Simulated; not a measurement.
# Metal on semiconductor: SiC/AlN/Zr, part 2 of 5

Wanted: barrier heights, local density of states and T(E) for SiC/AlN/Zr. The semiconductor is SiC zinc blende(111), undoped, with its far face capped by hydrogen, and the metal is Zr hcp(0001), with AlN wurtzite(0001) between them (whole bilayers). After relaxation the nearest pair at the metal is Zr–Al at 3.11 Å, at a slant. The common net has a side of 3.097 Å, which strains the semiconductor by +0.0 %, the layer between by -1.1 % and the metal by -4.1 %, against typed lattice constants near PBE's. The first steps treat the bulk crystals alone.

PBE DFT, plane waves, PAW files (the session's first sound run).

So far. Step 2 (Layer spacing of the electrode, 6 atoms, electrode SiC …): Little changed from the start: no atom moved by 0.005 Å and no cell edge by 0.1 %.

## (4) Relaxing the interfaces

System of this step: SiC/AlN/Zr. The cell holds 20 atoms: 3 C, 3 Si, 4 N, 4 Al, 5 Zr and 1 H. Cell: a = 3.097 Å, b = 3.097 Å, c = 44.802 Å, α = 90.0°, β = 90.0°, γ = 120.0°. Vacuum lies along c.

The bonds at the contact set its dipole, and with it the barrier heights, so the interface is relaxed first in a short slab. The dipole correction removes the field between the unlike outer faces.

input.yaml reads:

```yaml
crystal:
  lattice:
    - [3.097, 0.0, 0.0]
    - [-1.5485, 2.6820806755, 0.0]
    - [0.0, 0.0, 44.8016467425]
  atoms:
    - { symbol: C, position: [0.0, 0.0, 0.1785648649] }
    - { symbol: Si, position: [0.33333333, 0.66666667, 0.1926763282] }
    - { symbol: C, position: [0.33333333, 0.66666667, 0.235010718] }
    - { symbol: Si, position: [0.66666667, 0.33333333, 0.2491221812] }
    - { symbol: C, position: [0.66666667, 0.33333333, 0.291456571] }
    - { symbol: Si, position: [0.0, 0.0, 0.3055680342] }
    - { symbol: "N", position: [0.0, 0.0, 0.3473075714] }
    - { symbol: Al, position: [0.33333333, 0.66666667, 0.3606269865] }
    - { symbol: "N", position: [0.33333333, 0.66666667, 0.403745771] }
    - { symbol: Al, position: [0.0, 0.0, 0.4170651861] }
    - { symbol: "N", position: [0.0, 0.0, 0.4601839706] }
    - { symbol: Al, position: [0.33333333, 0.66666667, 0.4735033857] }
    - { symbol: "N", position: [0.33333333, 0.66666667, 0.5166221702] }
    - { symbol: Al, position: [0.0, 0.0, 0.5299415853] }
    - { symbol: Zr, position: [0.33333333, 0.66666667, 0.5839877181] }
    - { symbol: Zr, position: [0.66666667, 0.33333333, 0.6433495723] }
    - { symbol: Zr, position: [0.33333333, 0.66666667, 0.7027114266] }
    - { symbol: Zr, position: [0.66666667, 0.33333333, 0.7620732808] }
    - { symbol: Zr, position: [0.33333333, 0.66666667, 0.8214351351] }
    - { symbol: H, position: [0.0, 0.0, 0.154012196] }
kpoints:
  mp_grid: { grid: [8, 8, 1] }
scf:
  occupations: { method: fermi_dirac, width: 0.1 }
  max_iter: 150
hamiltonian:
  xc: pbe
efield:
  axis: 3
  dipole_correction: true
relax:
  f_tol: 0.04
  max_steps: 60
output:
  forces: true
```

Started as:

```sh
$ dft run input.yaml --threads 4 --pin off --max-ram 16384MiB --backend cpu --events-out ev --progress --plain --runs-dir out
```

Numbers of over 12 decimals in the logs are rounded to 6 here.

Log:

```text
[...]
Crystal: 20 atoms, lattice volume = 372.141 Å³
Basis set: ecut = 420 eV, 7229 PW (Γ), exchange–correlation on 48×48×600 points (8 copies of the dense FFT grid, shifted against one another)
Bands: 79, of which v1, the nominal top of the filled ones, is band 59 counted from 1 (58 counted from 0)
Symmetry: 6 space group operations
[...]
k-points: 10 of 64 (time reversal used)
[...]
SCF iter   1: F=—  HF=-27292.075195 eV  |F-HF|=—  |Δ(HF+E_count)|=         —  Δρ=6.33e-3  dr2=1.13e1  ethr=1.77e-3  p=-0.069 e·Å  D=-3.36e-2 V/Å  ΔV_dip=1.51 eV  dr2_dipole=3.09e0  V_vac-E_F(+/−)=4.50/3.00 eV  ⟨swp⟩=11.8  Hψ=4611  notcnv=0  defer=12
efield: sawtooth ramp at fractional position 0.9377 (placed from the atoms, in the widest stretch of the axis that holds none; the zero of the levels goes with the place), width 0.1000; the density the first Hamiltonian is built on has a dipole p = -0.069 e·Å; the dipole correction subtracts the counter field D = -3.36e-2 V/Å, which shifts the + side's vacuum level by +1.51 eV against the − side's; the planar-averaged density in the ramp window peaks in size at 3.4e-4 e/Å³
[...]
SCF iter   2: F=—  HF=-27847.281969 eV  |F-HF|=—  |Δ(HF+E_count)|=    5.55e2  Δρ=3.01e-1  dr2=7.16e4  ethr=1.77e-3  p=-1.296 e·Å  D=-6.30e-1 V/Å  ΔV_dip=28.23 eV  dr2_dipole=8.61e4  V_vac-E_F(+/−)=20.99/-7.23 eV  ⟨swp⟩=30.1  Hψ=17773  notcnv=0  defer=66  recentre
[...]
SCF iter  16: F=-27291.707236 eV  HF=-27291.707252 eV  |F-HF|=1.60e-5  |Δ(HF+E_count)|=   3.78e-7  Δρ=8.05e-6  dr2=8.37e-6  ethr=3.42e-8  p=-0.095 e·Å  D=-4.60e-2 V/Å  ΔV_dip=2.06 eV  dr2_dipole=7.84e-6  V_vac-E_F(+/−)=4.25/2.19 eV  ⟨swp⟩=3.7  Hψ=2462  notcnv=0
WARN: efield: at this solve's end the planar-averaged density reaches 1.48e-4 e/Å³ inside the ramp window [0.9154, 0.0600] (bound 1e-5 e/Å³); the window's nearer edge stands 4.21 Å from this solve's nearest atom along the axis. Its work functions, free energy, forces, stress, dipole, levels and responses can be off, and this figure does not tell by how much. The cell may have no vacuum along `efield.axis`. A short vacuum, a low `basis.ecutwfc` or `basis.ecutrho_ratio` and negative occupations (`scf.occupations.method`) can put density there. See the manual's quickstart, § The vacuum guard
SCF 1 converged in 16 iterations: F = -27291.707236 eV  dr2 = 8.37e-6
[...]
relax step   1: F+E_penalty+E_count = -27291.70723555 eV  Δ(F+E_penalty+E_count) = +0.000e0 eV  max|allowed force component| = 1.194e0 eV/Å  Δτ_max = 0.0000 Å  (16 SCF iters, dr2 threshold 4.00e-5 eV, accepted)
[...]
SCF iter   1: F=—  HF=-27292.041715 eV  |F-HF|=—  |Δ(HF+E_count)|=         —  Δρ=8.93e-3  dr2=6.12e0  ethr=3.10e-3  p=-0.095 e·Å  D=-4.60e-2 V/Å  ΔV_dip=2.06 eV  dr2_dipole=8.55e-1  V_vac-E_F(+/−)=4.27/2.22 eV  ⟨swp⟩=13.6  Hψ=3493  notcnv=0  defer=15
efield: sawtooth ramp at fractional position 0.9377 (handed on by an earlier solve), width 0.1000; the density the first Hamiltonian is built on has a dipole p = -0.095 e·Å; the dipole correction subtracts the counter field D = -4.60e-2 V/Å, which shifts the + side's vacuum level by +2.06 eV against the − side's; the planar-averaged density in the ramp window peaks in size at 1.5e-4 e/Å³
[...]
SCF iter   2: F=—  HF=-27291.948815 eV  |F-HF|=—  |Δ(HF+E_count)|=   9.29e-2  Δρ=5.72e-3  dr2=1.46e0  ethr=3.10e-3  p=-0.138 e·Å  D=-6.69e-2 V/Å  ΔV_dip=3.00 eV  dr2_dipole=3.07e-2  V_vac-E_F(+/−)=4.30/1.31 eV  ⟨swp⟩=3.5  Hψ=1110  notcnv=0  defer=15
[...]
SCF iter   6: F=-27291.874158 eV  HF=-27291.874205 eV  |F-HF|=4.75e-5  |Δ(HF+E_count)|=   7.51e-5  Δρ=7.57e-5  dr2=6.17e-5  ethr=7.62e-8  p=-0.104 e·Å  D=-5.06e-2 V/Å  ΔV_dip=2.27 eV  dr2_dipole=4.53e-6  V_vac-E_F(+/−)=4.26/1.99 eV  ⟨swp⟩=3.7  Hψ=3062  notcnv=0
[...]
SCF 2 converged in 6 iterations: F = -27291.874158 eV  dr2 = 6.17e-5
relax step   2: F+E_penalty+E_count = -27291.87415797 eV  Δ(F+E_penalty+E_count) = -1.669e-1 eV  max|allowed force component| = 7.972e-1 eV/Å  Δτ_max = 0.1937 Å  (6 SCF iters, dr2 threshold 8.92e-5 eV, accepted)
[...]
SCF iter   1: F=—  HF=-27292.018253 eV  |F-HF|=—  |Δ(HF+E_count)|=         —  Δρ=5.53e-3  dr2=1.16e0  ethr=9.05e-4  p=-0.104 e·Å  D=-5.06e-2 V/Å  ΔV_dip=2.27 eV  dr2_dipole=8.35e-2  V_vac-E_F(+/−)=4.26/1.99 eV  ⟨swp⟩=1.0  Hψ=2515  notcnv=0  defer=22
[...]
eigensolver tolerance schedule calibrated: the retry pair's looser diagonalisation under-reported the residual by θ = 0.09 (0.17/decade); ethr = c·dr2/N_el runs at the constant in force after the calibration composes with the one it found (an armed cap, an earlier calibration), c = 3.5e-2
[...]
SCF iter   2: F=—  HF=-27291.980041 eV  |F-HF|=—  |Δ(HF+E_count)|=   3.82e-2  Δρ=3.60e-3  dr2=2.67e-1  ethr=3.47e-4  p=-0.116 e·Å  D=-5.66e-2 V/Å  ΔV_dip=2.54 eV  dr2_dipole=7.50e-3  V_vac-E_F(+/−)=4.36/1.83 eV  ⟨swp⟩=3.3  Hψ=1438  notcnv=0  defer=21
[...]
SCF iter   6: F=-27291.953160 eV  HF=-27291.953189 eV  |F-HF|=2.98e-5  |Δ(HF+E_count)|=   5.11e-8  Δρ=5.35e-5  dr2=3.57e-5  ethr=1.19e-8  p=-0.107 e·Å  D=-5.21e-2 V/Å  ΔV_dip=2.34 eV  dr2_dipole=6.60e-6  V_vac-E_F(+/−)=4.27/1.93 eV  ⟨swp⟩=3.0  Hψ=3050  notcnv=0
[...]
SCF 3 converged in 6 iterations: F = -27291.953160 eV  dr2 = 3.57e-5
relax step   3: F+E_penalty+E_count = -27291.95315973 eV  Δ(F+E_penalty+E_count) = -7.900e-2 eV  max|allowed force component| = 4.489e-1 eV/Å  Δτ_max = 0.0842 Å  (6 SCF iters, dr2 threshold 3.97e-5 eV, accepted)
[...]
relax step   4: F+E_penalty+E_count = -27291.94671195 eV  Δ(F+E_penalty+E_count) = +6.448e-3 eV  max|allowed force component| = 5.380e-1 eV/Å  Δτ_max = 0.0773 Å  (6 SCF iters, dr2 threshold 6.39e-5 eV, rejected (line search))
[...]
relax step   5: F+E_penalty+E_count = -27291.96288604 eV  Δ(F+E_penalty+E_count) = -9.726e-3 eV  max|allowed force component| = 4.808e-2 eV/Å  Δτ_max = 0.0369 Å  (9 SCF iters, accepted)
[...]
relax step   6: F+E_penalty+E_count = -27291.96258832 eV  Δ(F+E_penalty+E_count) = +2.977e-4 eV  max|allowed force component| = 1.020e-1 eV/Å  Δτ_max = 0.0117 Å  (8 SCF iters, rejected (line search))
SCF iter   1: F=—  HF=-27291.962714 eV  |F-HF|=—  |Δ(HF+E_count)|=         —  Δρ=3.76e-4  dr2=1.06e-2  ethr=9.05e-5  p=-0.106 e·Å  D=-5.15e-2 V/Å  ΔV_dip=2.31 eV  dr2_dipole=2.59e-4  V_vac-E_F(+/−)=4.25/1.95 eV  ⟨swp⟩=2.3  Hψ=1038  notcnv=0  defer=20
[...]
SCF iter   7: F=-27291.963101 eV  HF=-27291.963101 eV  |F-HF|=2.61e-8  |Δ(HF+E_count)|=   5.13e-8  Δρ=2.38e-6  dr2=5.33e-8  ethr=8.55e-11  p=-0.106 e·Å  D=-5.15e-2 V/Å  ΔV_dip=2.31 eV  dr2_dipole=2.30e-9  V_vac-E_F(+/−)=4.25/1.95 eV  ⟨swp⟩=4.9  Hψ=2577  notcnv=0
[...]
SCF 7 converged in 7 iterations: F = -27291.963101 eV  dr2 = 5.33e-8
relax step   7: F+E_penalty+E_count = -27291.96310054 eV  Δ(F+E_penalty+E_count) = -2.145e-4 eV  max|allowed force component| = 6.662e-3 eV/Å  Δτ_max = 0.0059 Å  (7 SCF iters, accepted)
NSCF: frozen V_eff on 10 k-points
the band table was solved once a step of the walk had ended and its energy, with any forces and stress, was formed, with the checks that follow a solve (4264 applications of the Hamiltonian). They found nothing against the state; the energy, forces and stress were not computed again (output.eigenvalues in the input reference)
SCF converged after 7 iterations
Free energy (F): -27291.963101 eV
[...]
Internal energy: -27291.760358 eV  (E = F + TS)
E sigma→0 (E₀):  -27291.861729 eV
Entropy (-TS):   -0.202742 eV (-10.137 meV/atom)
Fermi energy:    7.762174 eV
Dipole field:    D = -0.051579 V/Å  (p = -0.106077 e·Å, saw-weighted, corrected)
Work function:   Φ+ = 4.2544 eV (in doubt: plateau slope 2.2e-2 eV/Å)   Φ− = 1.9468 eV
Levels:          The Fermi level and band energies are counted from a zero that moves with the ramp; work functions are not
Vacuum region:   at the solve's end the planar-averaged density reaches 1.91e-4 e/Å³ inside the ramp window [0.9154, 0.0600] (bound 1e-5 e/Å³)
[...]
--- Forces (eV/Å), atoms counted from 1 ---
  atom   1  C     -0.00000000    -0.00000000    -0.00147036
  atom   2  Si     0.00000000     0.00000000    -0.00003056
  atom   3  C      0.00000000    -0.00000000     0.00021565
  atom   4  Si     0.00000000     0.00000000    -0.00158730
  atom   5  C      0.00000000    -0.00000000    -0.00404495
  atom   6  Si     0.00000000     0.00000000    -0.00010524
  atom   7  N      0.00000000    -0.00000000     0.00665942
  atom   8  Al     0.00000000     0.00000000     0.00455400
  atom   9  N      0.00000000     0.00000000    -0.00308250
  atom  10  Al     0.00000000    -0.00000000     0.00313844
  atom  11  N      0.00000000    -0.00000000    -0.00278259
  atom  12  Al     0.00000000     0.00000000    -0.00610228
  atom  13  N      0.00000000     0.00000000     0.00153284
  atom  14  Al     0.00000000    -0.00000000     0.00343060
  atom  15  Zr     0.00000000    -0.00000000    -0.00179578
  atom  16  Zr    -0.00000000     0.00000000    -0.00018085
  atom  17  Zr     0.00000000    -0.00000000     0.00113558
  atom  18  Zr     0.00000000     0.00000000     0.00032190
  atom  19  Zr     0.00000000    -0.00000000     0.00067447
  atom  20  H      0.00000000     0.00000000    -0.00053008
  max |Σ_I F_I| component: 4.96e-5 eV/Å
--- Band table (eV; the first three rows and the last of 10) ---
  k-point 0: bands = [... 55 lower, 7.7890, 7.9020, 8.1532, 8.5451, 8.7687, 8.7687, 8.8550, 8.8550, ... 16 higher]
  k-point 1: bands = [... 55 lower, 7.4696, 7.8521, 7.9818, 8.0794, 8.3484, 8.5242, 8.6601, 8.8397, ... 16 higher]
  k-point 2: bands = [... 55 lower, 6.9773, 7.2335, 7.6079, 7.7419, 8.0262, 8.1852, 8.3774, 8.7666, ... 16 higher]
  k-point 9: bands = [... 55 lower, 6.9909, 7.1460, 7.2699, 7.5079, 7.6572, 7.9121, 8.0914, 8.1404, ... 16 higher]
--- Relaxed structure (7 steps of the walk, 5 accepted, 0 SCFs on fresh bases) ---
  F+E_penalty+E_count = -27291.96310054 eV   max|allowed force component| = 6.662e-3 eV/Å
  atoms:
    - { symbol: C, position: [-8.303069335785622e-17, 5.2340438839162284e-17, 0.178674] }
    - { symbol: Si, position: [0.333333, 0.666667, 0.191930] }
    - { symbol: C, position: [0.333333, 0.666667, 0.234303] }
    - { symbol: Si, position: [0.666667, 0.333333, 0.248067] }
    - { symbol: C, position: [0.666667, 0.333333, 0.290770] }
    - { symbol: Si, position: [-8.710921806466355e-17, 5.1175146065788775e-17, 0.303792] }
    - { symbol: N, position: [-8.98084083436055e-17, 5.0403948843233924e-17, 0.344284] }
    - { symbol: Al, position: [0.333333, 0.666667, 0.359329] }
    - { symbol: N, position: [0.333333, 0.666667, 0.401036] }
    - { symbol: Al, position: [-8.524387657509658e-17, 5.1708100777093606e-17, 0.416151] }
    - { symbol: N, position: [-8.825441448393847e-17, 5.0847947088853064e-17, 0.457879] }
    - { symbol: Al, position: [0.333333, 0.666667, 0.472957] }
    - { symbol: N, position: [0.333333, 0.666667, 0.514694] }
    - { symbol: Al, position: [-8.22268714350482e-17, 5.2570102245678846e-17, 0.530422] }
    - { symbol: Zr, position: [0.333333, 0.666667, 0.587193] }
    - { symbol: Zr, position: [0.666667, 0.333333, 0.645742] }
    - { symbol: Zr, position: [0.333333, 0.666667, 0.706578] }
    - { symbol: Zr, position: [0.666667, 0.333333, 0.767244] }
    - { symbol: Zr, position: [0.333333, 0.666667, 0.823931] }
    - { symbol: H, position: [-8.331927670755737e-17, 5.22579864535334e-17, 0.153988] }
```

It took 75 s on 4 threads of Arm Neoverse V1, shared host; peak memory 1.1 GiB; 4.9 min of CPU time.

This run has no spin polarisation although its electron count is odd.

Relaxation path:

```
step  energy less that of the first step (eV)  largest force component (eV/Å)
   1                                   0.0000                          1.1944
   2                                  -0.1669                          0.7972
   3                                  -0.2459                          0.4489
   4                                  -0.2395                          0.5380
   5                                  -0.2557                          0.0481
   6                                  -0.2554                          0.1020
   7                                  -0.2559                          0.0067
```

Relaxation steps 4, 6 were tried and not accepted.

Forces are held to the 6 operations that the run works with; a distortion that breaks them can't arise in this run.

The atoms that moved most (Å):

```
atom     dx     dy      dz  length
Zr18  0.000  0.000   0.232   0.232
Zr17  0.000  0.000   0.173   0.173
Zr15  0.000  0.000   0.144   0.144
  N7  0.000  0.000  -0.135   0.135
  N9  0.000  0.000  -0.121   0.121
Zr19  0.000  0.000   0.112   0.112
Zr16  0.000  0.000   0.107   0.107
 N11  0.000  0.000  -0.103   0.103
```

This step gave:

* free energy: -27291.9631 eV
* Fermi energy: 7.762 eV

The largest force component on a free atom ends at 0.0067 eV/Å. At one or more of this run's solves the program warned of density in the dipole ramp over its bound, where dipole, forces and levels can be off.

(Part 2 of 5 ends here.)

[Logs are printed without paths, hosts, clocks, repeated set-up lines and the standing remarks that a program may print on its own settings, such as how far it seeks lower states.]

[Hosts, paths, dates, database ids (printed as entryN), source tags and the programs' standing remarks are cut or masked in the printed files.]
